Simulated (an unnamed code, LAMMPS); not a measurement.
# Site preference of a vacancy of O in glassy 44SiO2-56MgO (mol %) (83 atoms), part 2 of 3

At which site of glassy 44SiO2-56MgO (mol %) (83 atoms) does a vacancy of O cost least, and what about the site decides it?

unnamed code; Kohn-Sham DFT, revPBE, PAW (set soft_1), plane waves.

The cell: 15 Si, 19 Mg and 49 O. The quench rate of 30 K/ps is orders of magnitude faster than experiment. The starting topology of bonds comes from the classical model. Sampling is at Γ alone, for a cell whose shortest periodic width is 10 Å.

So far. Step 2 (Single point at the start): The r.m.s. force at the start is 1.6 eV/Å. Step 3 (Relaxation): The relaxation converged after 9 steps, 7.83 eV below its start, with a largest force component of 0.019 eV/Å.

## 5. Vacancy of O, site O68

The site has 2 bonded neighbours (Si2) at 1.64 Å on average, by cutoffs that count no bonds between two metal atoms or like ions. The change is made in the relaxed cell and the atoms are relaxed again, with spin allowed.

File input.yaml:

```yaml
crystal:
  lattice:
    - [10.10244, 0.0, 0.0]
    - [0.0, 10.10244, 0.0]
    - [0.0, 0.0, 10.10244]
  atoms:
    [... atom lines 1 to 64 left out ...]
    - { symbol: O, position: [0.36984, 0.96725, 0.28651] }
    - { symbol: O, position: [0.79905, 0.74545, 0.7227] }
    - { symbol: O, position: [0.42365, 0.01853, 0.55718] }
    - { symbol: O, position: [0.62036, 0.48761, 0.38457] }
    - { symbol: O, position: [0.9793, 0.90169, 0.56059] }
    - { symbol: O, position: [0.58659, 0.18444, 0.21919] }
    - { symbol: O, position: [0.94921, 0.6625, 0.46772] }
    [... atom lines 72 to 82 left out ...]
magnetization:
  spin_polarized: true
kpoints:
  mp_grid: { grid: [1, 1, 1] }
hamiltonian:
  xc: revpbe
  pseudopotentials: { kind: paw, paw: { folder: soft_1 } }
scf:
  occupations: { method: fermi_dirac, width: 0.025 }
  lower_state_search: "off"
output:
  forces: true
  eigenvalues: true
relax:
  f_tol: 0.05
  max_steps: 90
```

Started as:

```console
$ dft run input.yaml --threads 4 --pin off --max-ram 8192MiB --backend cpu --events-out ev --progress --plain --runs-dir out
```

Numbers of over 12 decimals in the logs are rounded to 6 here.

The program printed:

```text
[...]
Crystal: 82 atoms, lattice volume = 1031.048 Å³
Basis set: ecut = 420 eV, 20005 PW (Γ), exchange–correlation on 144×144×144 points (8 copies of the dense FFT grid, shifted against one another)
Bands: 352, of which v1, the nominal top of the filled ones, is band 269 counted from 1 (268 counted from 0)
Symmetry: 1 space group operations
[...]
k-points: 1
[...]
Starting moments: Σ|m| = 1.2 μB on 2 of 82 sites
[...]
SCF iter   1: F=—  HF=-73582.414700 eV  |F-HF|=—  |Δ(HF+E_count)|=         —  Δρ=4.81e-2 (↑4.80e-2 ↓4.81e-2)  dr2=1.05e2  dr2_m=6.35e-2  M=0.000 μB ∫|m|=0.243 μB  β_m=0.30  ethr=3.10e-3  ⟨swp⟩=6.0  Hψ=2914  notcnv=0  defer=29
[...]
spin=Collinear: Resta preconditioning applied to the charge; magnetization (m = ρ↑ − ρ↓) channel mixes plain (no charge-response kernel on spin).
SCF iter   2: F=—  HF=-73563.464100 eV  |F-HF|=—  |Δ(HF+E_count)|=    1.90e1  Δρ=2.81e-2 (↑2.81e-2 ↓2.81e-2)  dr2=3.72e1  dr2_m=3.25e-2  M=0.000 μB ∫|m|=0.198 μB  β_m=0.30  ethr=3.10e-3  ⟨swp⟩=2.0  Hψ=1190  notcnv=0  defer=152
[...]
SCF iter   7: F=—  HF=-73556.509188 eV  |F-HF|=—  |Δ(HF+E_count)|=   2.55e-2  Δρ=5.71e-4 (↑5.71e-4 ↓5.64e-4)  dr2=4.70e-3  dr2_m=1.34e-3  M=0.000 μB ∫|m|=0.064 μB  β_m=0.30  ethr=3.36e-6  ⟨swp⟩=2.0  Hψ=1005  notcnv=0  defer=150
[...]
spin-set hold released at iteration 7 (site moments contracting): the magnetisation degrees of freedom join the quasi-Newton model from the next iteration; the mixer history was flushed
SCF iter   8: F=—  HF=-73556.513903 eV  |F-HF|=—  |Δ(HF+E_count)|=   4.71e-3  Δρ=4.24e-4 (↑4.24e-4 ↓4.21e-4)  dr2=2.96e-3  dr2_m=7.74e-4  M=0.000 μB ∫|m|=0.050 μB  β_m=0.62  ethr=8.74e-7  ⟨swp⟩=2.0  Hψ=1094  notcnv=0  defer=150
[...]
SCF iter  11: F=-73556.524868 eV  HF=-73556.524873 eV  |F-HF|=4.88e-6  |Δ(HF+E_count)|=   8.23e-5  Δρ=2.45e-5 (↑2.41e-5 ↓2.45e-5)  dr2=1.91e-5  dr2_m=1.40e-7  M=0.000 μB ∫|m|=0.001 μB  ethr=8.63e-9  ⟨swp⟩=17.5  Hψ=4044  notcnv=0
WARN: the starting moments were not kept: the SCF closed with an absolute magnetisation of 5.9e-4 μB, where they sum to 1.2 μB in size (2 sites). That is at most 0.1 of that sum. Measured as dr2_m measures the in/out step, that magnetisation stands 1.8e-8 eV from none, [...]
SCF 1 converged in 11 iterations: F = -73556.524868 eV  dr2 = 1.91e-5
[...]
relax step   1: F+E_penalty+E_count = -73556.52486783 eV  Δ(F+E_penalty+E_count) = +0.000e0 eV  max|allowed force component| = 2.394e0 eV/Å  Δτ_max = 0.0000 Å  (11 SCF iters, dr2 threshold 6.25e-5 eV, accepted)
[... from here on, the SCF cycles and remarks between the steps are left out ...]
relax step   2: F+E_penalty+E_count = -73557.38565597 eV  Δ(F+E_penalty+E_count) = -8.608e-1 eV  max|allowed force component| = 1.020e0 eV/Å  Δτ_max = 0.1948 Å  (7 SCF iters, dr2 threshold 1.00e-4 eV, accepted)
relax step   3: F+E_penalty+E_count = -73557.66322046 eV  Δ(F+E_penalty+E_count) = -2.776e-1 eV  max|allowed force component| = 1.138e0 eV/Å  Δτ_max = 0.1957 Å  (7 SCF iters, dr2 threshold 6.50e-5 eV, accepted)
relax step   4: F+E_penalty+E_count = -73557.41236823 eV  Δ(F+E_penalty+E_count) = +2.509e-1 eV  max|allowed force component| = 1.894e0 eV/Å  Δτ_max = 0.2000 Å  (7 SCF iters, dr2 threshold 1.00e-4 eV, rejected (line search))
relax step   5: F+E_penalty+E_count = -73557.81178403 eV  Δ(F+E_penalty+E_count) = -1.486e-1 eV  max|allowed force component| = 1.493e-1 eV/Å  Δτ_max = 0.0838 Å  (10 SCF iters, accepted)
relax step   6: F+E_penalty+E_count = -73557.81712001 eV  Δ(F+E_penalty+E_count) = -5.336e-3 eV  max|allowed force component| = 8.609e-2 eV/Å  Δτ_max = 0.0121 Å  (8 SCF iters, accepted)
relax step   7: F+E_penalty+E_count = -73557.80499916 eV  Δ(F+E_penalty+E_count) = +1.212e-2 eV  max|allowed force component| = 1.838e-1 eV/Å  Δτ_max = 0.0896 Å  (9 SCF iters, rejected (line search))
relax step   8: F+E_penalty+E_count = -73557.82291675 eV  Δ(F+E_penalty+E_count) = -5.797e-3 eV  max|allowed force component| = 4.252e-2 eV/Å  Δτ_max = 0.0348 Å  (8 SCF iters, accepted)
SCF converged after 8 iterations
Magnetization: 0.0000 μB (269.0000 up, 269.0000 down)
Absolute magnetization: 0.0000 μB (∫|ρ↑−ρ↓|, with the PAW one-centre terms)
[...]
Per-site moments (μB) at R_I (Å): [(9.31362518344336e-10, 0.658600), (8.103604570487605e-10, 0.666107), (-1.0506501873273785e-9, 0.665632), (7.280372718181178e-9, 0.673693), (-2.2821645412160943e-10, 0.672435), [...]
Free energy (F): -73557.822917 eV
[...]
Internal energy: -73557.822917 eV  (E = F + TS)
E sigma→0 (E₀):  -73557.822917 eV
Fermi energy:    6.380795 eV
[...]
--- Forces (eV/Å), atoms counted from 1 ---
  atom   1  Si     0.01138344     0.00219791     0.00113718
  atom   2  Si    -0.00479571    -0.00365964     0.00792585
  atom   3  Si    -0.00842174    -0.00255060     0.01907258
  atom   4  Si    -0.02014803    -0.00886245     0.03491411
  atom   5  Si     0.03771106     0.00051018     0.02711866
  atom   6  Si    -0.01150484    -0.03734875     0.02497604
  atom   7  Si    -0.01294939     0.01317844     0.01409830
  atom   8  Si     0.00312294    -0.00065824     0.00626674
  atom   9  Si     0.01073695    -0.00576969     0.00901833
  atom  10  Si    -0.01224741    -0.00018800     0.00163742
  atom  11  Si    -0.00537741     0.02074041    -0.02104885
  atom  12  Si     0.02865954     0.01166979    -0.00213504
  atom  13  Si    -0.01732003    -0.01214843     0.01261977
  atom  14  Si    -0.00415439    -0.00789130    -0.01032182
[...]
atom  81  O     -0.00346863    -0.00908623     0.00207544
  atom  82  O     -0.00017145     0.01802080    -0.01172443
  max |Σ_I F_I| component: 5.45e-4 eV/Å
--- Band table (eV) ---
[...]
--- Relaxed structure (8 steps of the walk, 6 accepted, 0 SCFs on fresh bases) ---
  F+E_penalty+E_count = -73557.82291675 eV   max|allowed force component| = 4.252e-2 eV/Å
  atoms:
    - { symbol: Si, position: [0.924323, 0.431652, 0.137150] }
    - { symbol: Si, position: [0.445491, 0.228985, 0.879900] }
    - { symbol: Si, position: [0.989461, 0.023382, 0.681037] }
    - { symbol: Si, position: [0.643509, 0.785766, 0.148641] }
[...]
- { symbol: O, position: [0.897817, 0.394165, 0.504383] }
```

The job ended after 1.7 min (4 threads of Intel Xeon Platinum 8375C at 2.90GHz (Ice Lake), shared host; peak memory 2.2 GiB; 6.5 min of CPU time).

The program notes that starting moments were not kept.

The relaxation converged after 8 steps, 1.30 eV below its start, with a largest force component of 0.043 eV/Å.

The surroundings of the place of the removed atom, after relaxation: 11 atoms, nearest first, with positions taken from that point. Atoms keep their numbers of the cell before the removal, where the removed atom was number 68.

```
atom      x      y      z  distance (Å)  bonds
 Si4  -0.03   0.94  -0.92          1.32      4
Si11  -1.02  -0.78   0.46          1.37      4
 O69  -0.04  -1.85   1.23          2.22      3
 O54   1.45   0.62  -1.70          2.31      3
 O56   0.11   2.35   0.00          2.35      3
 O52  -1.90   0.07   1.58          2.47      3
 O40  -1.98  -1.57  -0.62          2.60      3
 O48  -1.12   1.13  -2.11          2.65      3
Si12   2.91   0.38  -0.83          3.05      4
Mg33  -1.40   2.06   1.78          3.07      5
Mg16  -1.82  -0.70  -2.37          3.07      4
```

The column of bonds counts only the pairs O-Mg within 2.48 Å, O-Si within 2.12 Å, Si-Si within 2.51 Å; other neighbours, such as metal atoms beside each other in a compound, aren't counted, and periodic images can show an atom twice.

The largest move is 0.40 Å, by O69.

## 6. Vacancy of O, site O75

The site has 4 bonded neighbours (Mg3Si) at 2.02 Å on average. 

input.yaml, the sections that differ from step 5:

```yaml
crystal:
  lattice:
    - [10.10244, 0.0, 0.0]
    - [0.0, 10.10244, 0.0]
    - [0.0, 0.0, 10.10244]
  atoms:
    [... atom lines 1 to 71 left out ...]
    - { symbol: O, position: [0.94921, 0.6625, 0.46772] }
    - { symbol: O, position: [0.09716, 0.40797, 0.75046] }
    - { symbol: O, position: [0.82156, 0.11253, 0.33094] }
    - { symbol: O, position: [0.16798, 0.86379, 0.40314] }
    - { symbol: O, position: [0.40509, 0.26335, 0.46398] }
    - { symbol: O, position: [0.16522, 0.68497, 0.59517] }
    - { symbol: O, position: [0.01506, 0.44362, 0.99427] }
    [... atom lines 79 to 82 left out ...]
# magnetization, kpoints, hamiltonian, scf, output, relax: as in step 5
```

The program printed:

```text
[...]
Crystal: 82 atoms, lattice volume = 1031.048 Å³
Basis set: ecut = 420 eV, 20005 PW (Γ), exchange–correlation on 144×144×144 points (8 copies of the dense FFT grid, shifted against one another)
Bands: 353, of which v1, the nominal top of the filled ones, is band 269 counted from 1 (268 counted from 0)
Symmetry: 1 space group operations
[...]
k-points: 1
[...]
Starting moments: Σ|m| = 2.4 μB on 4 of 82 sites
[...]
SCF iter   1: F=—  HF=-73583.051904 eV  |F-HF|=—  |Δ(HF+E_count)|=         —  Δρ=5.36e-2 (↑4.72e-2 ↓5.36e-2)  dr2=1.08e2  dr2_m=2.39e0  M=0.000 μB ∫|m|=0.241 μB  β_m=0.30  ethr=3.10e-3  ⟨swp⟩=6.0  Hψ=2996  notcnv=0  defer=42
[...]
SCF iter  12: F=-73556.165246 eV  HF=-73556.165244 eV  |F-HF|=1.91e-6  |Δ(HF+E_count)|=   6.17e-6  Δρ=5.49e-6 (↑5.49e-6 ↓5.43e-6)  dr2=8.26e-7  dr2_m=1.21e-7  M=0.000 μB ∫|m|=0.001 μB  ethr=3.61e-9  ⟨swp⟩=17.0  Hψ=3969  notcnv=0
[...]
SCF 1 converged in 12 iterations: F = -73556.165246 eV  dr2 = 8.26e-7
[...]
relax step   1: F+E_penalty+E_count = -73556.16524587 eV  Δ(F+E_penalty+E_count) = +0.000e0 eV  max|allowed force component| = 1.568e0 eV/Å  Δτ_max = 0.0000 Å  (12 SCF iters, dr2 threshold 6.25e-5 eV, accepted)
[... from here on, the SCF cycles and remarks between the steps are left out ...]
relax step   2: F+E_penalty+E_count = -73556.29146644 eV  Δ(F+E_penalty+E_count) = -1.262e-1 eV  max|allowed force component| = 7.514e-1 eV/Å  Δτ_max = 0.0996 Å  (6 SCF iters, dr2 threshold 1.00e-4 eV, accepted)
relax step   3: F+E_penalty+E_count = -73556.36398850 eV  Δ(F+E_penalty+E_count) = -7.252e-2 eV  max|allowed force component| = 1.569e-1 eV/Å  Δτ_max = 0.0759 Å  (6 SCF iters, dr2 threshold 3.53e-5 eV, accepted)
relax step   4: F+E_penalty+E_count = -73556.29912242 eV  Δ(F+E_penalty+E_count) = +6.487e-2 eV  max|allowed force component| = 3.887e-1 eV/Å  Δτ_max = 0.2000 Å  (10 SCF iters, rejected (line search))
relax step   5: F+E_penalty+E_count = -73556.39376748 eV  Δ(F+E_penalty+E_count) = -2.978e-2 eV  max|allowed force component| = 8.015e-2 eV/Å  Δτ_max = 0.0931 Å  (10 SCF iters, accepted)
relax step   6: F+E_penalty+E_count = -73556.39979572 eV  Δ(F+E_penalty+E_count) = -6.028e-3 eV  max|allowed force component| = 1.061e-1 eV/Å  Δτ_max = 0.1000 Å  (9 SCF iters, accepted)
relax step   7: F+E_penalty+E_count = -73556.40331755 eV  Δ(F+E_penalty+E_count) = -3.522e-3 eV  max|allowed force component| = 3.348e-2 eV/Å  Δτ_max = 0.0138 Å  (5 SCF iters, dr2 threshold 2.94e-6 eV, accepted)
relax step   8: F+E_penalty+E_count = -73556.40331814 eV  Δ(F+E_penalty+E_count) = -5.853e-7 eV  max|allowed force component| = 3.356e-2 eV/Å  Δτ_max = 0.0000 Å  (4 SCF iters, accepted)
SCF converged after 4 iterations
Magnetization: 0.0000 μB (269.0000 up, 269.0000 down)
Absolute magnetization: 0.0000 μB (∫|ρ↑−ρ↓|, with the PAW one-centre terms)
[...]
Per-site moments (μB) at R_I (Å): [(4.229006510775872e-9, 0.658679), (3.797473064019847e-9, 0.675872), (-6.509002443802042e-9, 0.664302), (3.640337067739927e-10, 0.664537), (1.7108033466628064e-9, 0.675588), [...]
Free energy (F): -73556.403318 eV
[...]
Internal energy: -73556.403318 eV  (E = F + TS)
E sigma→0 (E₀):  -73556.403318 eV
Fermi energy:    6.939543 eV
[...]
Σ components = -73556.403318   (vs F -73556.403318, Δ=0.00e0)
--- Forces (eV/Å), atoms counted from 1 ---
  atom   1  Si    -0.00896921    -0.01248370     0.00914147
  atom   2  Si    -0.01878997     0.01381357    -0.00438922
  atom   3  Si    -0.00486082     0.01139167     0.01518354
  atom   4  Si    -0.00673484     0.01931040    -0.01088842
[...]
atom  82  O      0.00509139    -0.00090792    -0.02710227
  max |Σ_I F_I| component: 4.88e-5 eV/Å
--- Band table (eV) ---
[...]
--- Relaxed structure (8 steps of the walk, 7 accepted, 0 SCFs on fresh bases) ---
  F+E_penalty+E_count = -73556.40331814 eV   max|allowed force component| = 3.356e-2 eV/Å
  atoms:
    - { symbol: Si, position: [0.931905, 0.438015, 0.135029] }
    - { symbol: Si, position: [0.456165, 0.227684, 0.883490] }
    - { symbol: Si, position: [0.986724, 0.025936, 0.681132] }
    - { symbol: Si, position: [0.659885, 0.806097, 0.129301] }
[...]
- { symbol: O, position: [0.892473, 0.397524, 0.508437] }
```

It took 1.7 min on 4 threads; peak memory 2.2 GiB.

The relaxation converged after 8 steps, 0.238 eV below its start, with a largest force component of 0.034 eV/Å.

The surroundings of the place of the removed atom, after relaxation: 12 atoms, nearest first, with positions taken from that point. Atoms keep their numbers of the cell before the removal, where the removed atom was number 75.

| atom | x | y | z | distance (Å) | bonds |
| --- | --- | --- | --- | --- | --- |
| Si7 | 1.49 | 0.35 | 0.37 | 1.57 | 3 |
| Mg28 | -1.40 | 0.98 | 0.95 | 1.96 | 3 |
| Mg19 | -0.74 | 0.00 | -1.92 | 2.05 | 4 |
| Mg21 | -0.99 | -2.21 | 0.46 | 2.46 | 4 |
| O44 | -2.40 | -0.70 | 0.55 | 2.55 | 3 |
| O45 | 2.20 | -1.04 | 1.03 | 2.64 | 3 |
| O39 | 0.49 | -1.61 | -2.15 | 2.73 | 3 |
| O73 | 2.44 | 1.09 | -0.81 | 2.79 | 3 |
| O79 | 1.77 | 1.39 | 1.72 | 2.83 | 2 |
| O82 | -0.78 | 1.21 | 2.72 | 3.08 | 2 |
| O62 | -1.78 | 1.85 | -1.74 | 3.10 | 3 |
| O81 | -0.47 | -2.06 | 2.40 | 3.20 | 3 |

The column of bonds counts only the pairs O-Mg within 2.43 Å, O-Si within 2.12 Å; other neighbours, such as metal atoms beside each other in a compound, aren't counted, and periodic images can show an atom twice.

The largest move is 0.17 Å, by Mg21.

## 7. Vacancy of O, site O40

The site has 3 bonded neighbours (Mg2Si) at 1.86 Å on average. 

input.yaml, the sections that differ from step 6:

```yaml
crystal:
  lattice:
    - [10.10244, 0.0, 0.0]
    - [0.0, 10.10244, 0.0]
    - [0.0, 0.0, 10.10244]
  atoms:
    [... atom lines 1 to 36 left out ...]
    - { symbol: O, position: [0.99112, 0.31727, 0.2239] }
    - { symbol: O, position: [0.39228, 0.08858, 0.95971] }
    - { symbol: O, position: [0.90774, 0.14202, 0.60289] }
    - { symbol: O, position: [0.63902, 0.95894, 0.78481] }
    - { symbol: O, position: [0.93888, 0.84809, 0.25848] }
    - { symbol: O, position: [0.2363, 0.76695, 0.16591] }
    - { symbol: O, position: [0.60634, 0.23329, 0.89585] }
    [... atom lines 44 to 82 left out ...]
# magnetization, kpoints, hamiltonian, scf, output, relax: as in step 6
```

The program printed:

```text
[...]
Crystal: 82 atoms, lattice volume = 1031.048 Å³
Basis set: ecut = 420 eV, 20005 PW (Γ), exchange–correlation on 144×144×144 points (8 copies of the dense FFT grid, shifted against one another)
Bands: 352, of which v1, the nominal top of the filled ones, is band 269 counted from 1 (268 counted from 0)
Symmetry: 1 space group operations
[...]
k-points: 1
[...]
Starting moments: Σ|m| = 1.8 μB on 3 of 82 sites
[...]
SCF iter   1: F=—  HF=-73582.427897 eV  |F-HF|=—  |Δ(HF+E_count)|=         —  Δρ=5.18e-2 (↑4.74e-2 ↓5.18e-2)  dr2=1.05e2  dr2_m=1.60e0  M=0.000 μB ∫|m|=0.200 μB  β_m=0.30  ethr=3.10e-3  ⟨swp⟩=5.5  Hψ=2793  notcnv=0  defer=87
[...]
SCF iter  12: F=-73556.310767 eV  HF=-73556.310765 eV  |F-HF|=1.80e-6  |Δ(HF+E_count)|=   4.72e-6  Δρ=5.53e-6 (↑5.24e-6 ↓5.53e-6)  dr2=7.61e-7  dr2_m=1.15e-7  M=0.000 μB ∫|m|=0.001 μB  ethr=3.28e-9  ⟨swp⟩=15.5  Hψ=4135  notcnv=0
[...]
SCF 1 converged in 12 iterations: F = -73556.310767 eV  dr2 = 7.61e-7
[...]
relax step   1: F+E_penalty+E_count = -73556.31076688 eV  Δ(F+E_penalty+E_count) = +0.000e0 eV  max|allowed force component| = 1.638e0 eV/Å  Δτ_max = 0.0000 Å  (12 SCF iters, dr2 threshold 6.25e-5 eV, accepted)
[... from here on, the SCF cycles and remarks between the steps are left out ...]
relax step   2: F+E_penalty+E_count = -73556.49734187 eV  Δ(F+E_penalty+E_count) = -1.866e-1 eV  max|allowed force component| = 7.116e-1 eV/Å  Δτ_max = 0.1263 Å  (6 SCF iters, dr2 threshold 1.00e-4 eV, accepted)
relax step   3: F+E_penalty+E_count = -73556.54991695 eV  Δ(F+E_penalty+E_count) = -5.258e-2 eV  max|allowed force component| = 1.932e-1 eV/Å  Δτ_max = 0.0677 Å  (5 SCF iters, dr2 threshold 3.16e-5 eV, accepted)
relax step   4: F+E_penalty+E_count = -73556.56668362 eV  Δ(F+E_penalty+E_count) = -1.677e-2 eV  max|allowed force component| = 3.157e-1 eV/Å  Δτ_max = 0.2000 Å  (8 SCF iters, dr2 threshold 2.75e-6 eV, accepted)
relax step   5: F+E_penalty+E_count = -73556.61542332 eV  Δ(F+E_penalty+E_count) = -4.874e-2 eV  max|allowed force component| = 2.229e-1 eV/Å  Δτ_max = 0.0809 Å  (6 SCF iters, dr2 threshold 7.35e-6 eV, accepted)
relax step   6: F+E_penalty+E_count = -73556.71389295 eV  Δ(F+E_penalty+E_count) = -9.847e-2 eV  max|allowed force component| = 3.064e-1 eV/Å  Δτ_max = 0.1962 Å  (7 SCF iters, dr2 threshold 2.48e-5 eV, accepted)
relax step   7: F+E_penalty+E_count = -73556.80898574 eV  Δ(F+E_penalty+E_count) = -9.509e-2 eV  max|allowed force component| = 3.380e-1 eV/Å  Δτ_max = 0.1953 Å  (6 SCF iters, dr2 threshold 4.68e-5 eV, accepted)
relax step   8: F+E_penalty+E_count = -73556.88403523 eV  Δ(F+E_penalty+E_count) = -7.505e-2 eV  max|allowed force component| = 4.102e-1 eV/Å  Δτ_max = 0.2000 Å  (7 SCF iters, dr2 threshold 1.00e-4 eV, accepted)
relax step   9: F+E_penalty+E_count = -73556.94688057 eV  Δ(F+E_penalty+E_count) = -6.285e-2 eV  max|allowed force component| = 1.676e-1 eV/Å  Δτ_max = 0.2000 Å  (6 SCF iters, dr2 threshold 1.00e-4 eV, accepted)
relax step  10: F+E_penalty+E_count = -73556.97582091 eV  Δ(F+E_penalty+E_count) = -2.894e-2 eV  max|allowed force component| = 2.147e-1 eV/Å  Δτ_max = 0.1728 Å  (7 SCF iters, dr2 threshold 4.69e-6 eV, accepted)
relax step  11: F+E_penalty+E_count = -73557.02079545 eV  Δ(F+E_penalty+E_count) = -4.497e-2 eV  max|allowed force component| = 1.115e-1 eV/Å  Δτ_max = 0.2000 Å  (8 SCF iters, dr2 threshold 7.69e-6 eV, accepted)
relax step  12: F+E_penalty+E_count = -73557.02425672 eV  Δ(F+E_penalty+E_count) = -3.461e-3 eV  max|allowed force component| = 1.680e-1 eV/Å  Δτ_max = 0.0604 Å  (7 SCF iters, dr2 threshold 3.35e-6 eV, accepted)
relax step  13: F+E_penalty+E_count = -73557.03745209 eV  Δ(F+E_penalty+E_count) = -1.320e-2 eV  max|allowed force component| = 4.639e-2 eV/Å  Δτ_max = 0.0311 Å  (6 SCF iters, dr2 threshold 7.61e-6 eV, accepted)
relax step  14: F+E_penalty+E_count = -73557.03745341 eV  Δ(F+E_penalty+E_count) = -1.316e-6 eV  max|allowed force component| = 4.640e-2 eV/Å  Δτ_max = 0.0000 Å  (4 SCF iters, accepted)
SCF converged after 4 iterations
Magnetization: 0.0000 μB (269.0000 up, 269.0000 down)
Absolute magnetization: 0.0000 μB (∫|ρ↑−ρ↓|, with the PAW one-centre terms)
[...]
Per-site moments (μB) at R_I (Å): [(1.108328953116492e-9, 0.653102), (4.615800198577609e-9, 0.667658), (2.0942781206878792e-10, 0.665044), (4.096329904317672e-9, 0.663192), (4.87429807125028e-9, 0.677068), [...]
Free energy (F): -73557.037453 eV
[...]
Internal energy: -73557.037453 eV  (E = F + TS)
E sigma→0 (E₀):  -73557.037453 eV
Fermi energy:    6.962628 eV
[...]
Σ components = -73557.037453   (vs F -73557.037453, Δ=0.00e0)
--- Forces (eV/Å), atoms counted from 1 ---
  atom   1  Si    -0.01771403     0.00194054     0.01984409
  atom   2  Si     0.00503007     0.02231517    -0.03158167
  atom   3  Si    -0.01106285     0.02036372    -0.00610268
  atom   4  Si     0.01719815     0.02530449    -0.01922622
[...]
atom  82  O      0.00896784    -0.00445209     0.00168407
  max |Σ_I F_I| component: 1.39e-4 eV/Å
--- Band table (eV) ---
[...]
--- Relaxed structure (14 steps of the walk, 14 accepted, 0 SCFs on fresh bases) ---
  F+E_penalty+E_count = -73557.03745341 eV   max|allowed force component| = 4.640e-2 eV/Å
  atoms:
    - { symbol: Si, position: [0.930119, 0.440892, 0.131266] }
    - { symbol: Si, position: [0.444128, 0.225287, 0.885390] }
    - { symbol: Si, position: [0.989487, 0.030160, 0.675652] }
    - { symbol: Si, position: [0.659043, 0.802994, 0.135576] }
[...]
- { symbol: O, position: [0.893335, 0.400822, 0.503125] }
```

Run time: 3.4 min. Hardware: 4 threads; peak memory 2.2 GiB.

The relaxation converged after 14 steps, 0.727 eV below its start, with a largest force component of 0.046 eV/Å.

(Continued in part 3 of 3.)

[Logs are printed without paths, hosts, clocks, repeated set-up lines and the standing remarks that a program may print on its own settings, such as how far it seeks lower states.]

[Hosts, paths, dates, database ids (printed as entryN), source tags and the programs' standing remarks are cut or masked in the printed files.]
